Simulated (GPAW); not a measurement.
Computed results, one entry a study. Some values are withheld and marked by numbers in brackets.

## 2H-NbSSe monolayer in an electric field

The cell holds 3 atoms: 1 Se, 1 Nb and 1 S. Cell: a = 3.410 Å, b = 3.410 Å, c = 17.228 Å, α = 90.0°, β = 90.0°, γ = 120.0°. Vacuum lies along c.

```
Se Nb S
1.0
     3.41046    0.00000    0.00000
    -1.70523    2.95355    0.00000
     0.00000    0.00000   17.22760
Se Nb S
1 1 1
Direct
  0.33333 0.66667 0.40632
  0.00000 0.00000 0.50665
  0.33333 0.66667 0.59367
```

```
method                                         : GPAW, PAW setups; slab in vacuum (and 2 further levels or steps)
program                                        : GPAW 26.7.0
settings of one run                            : mode pw, cutoff 400 eV, PBE, k mesh (9, 9), fermi-dirac smearing, smearing width 0.05 eV, nbands 160, dipole on, probe 4.8 Å, vac 7 Å
cost                                           : 9 runs, 7.8 min in all on 1 thread of Arm Neoverse V1, shared host (the runs of this entry)
notes                                          : The relaxation of atoms and cell ran in a fully periodic cell without the dipole layer, so the atoms of this polar layer felt a small spurious field. The cell holds an odd number of electrons, so without spin polarisation it must come out metallic and without a moment, whatever its true state. The layer’s cell and atoms come from the relaxation; spin-orbit coupling and temperature are left out.
work function, upper and lower face            : 5.860 and 5.633 eV
dipole along the normal                        : -0.0126 e Å
induced dipole per field                       : [1]
out-of-plane polarisability per area, α/(ε0 A) : 5.33 Å
```

Q: Give the missing entries.

[1] induced dipole per field (2H-NbSSe monolayer): 0.297 e Å per V/Å. The field induces 0.297 e Å per V/Å, a polarisable thickness α/(ε0 A) of 5.33 Å beside 3.23 Å between the outermost nuclei. A perfect conductor would give the distance between its two image planes; a dielectric of thickness t gives t(1 - 1/ε).

[Logs are printed without paths, hosts, clocks, repeated set-up lines and the standing remarks that a program may print on its own settings, such as how far it seeks lower states.]

[Hosts, paths, dates, database ids (printed as entryN), source tags and the programs' standing remarks are cut or masked in the printed files.]
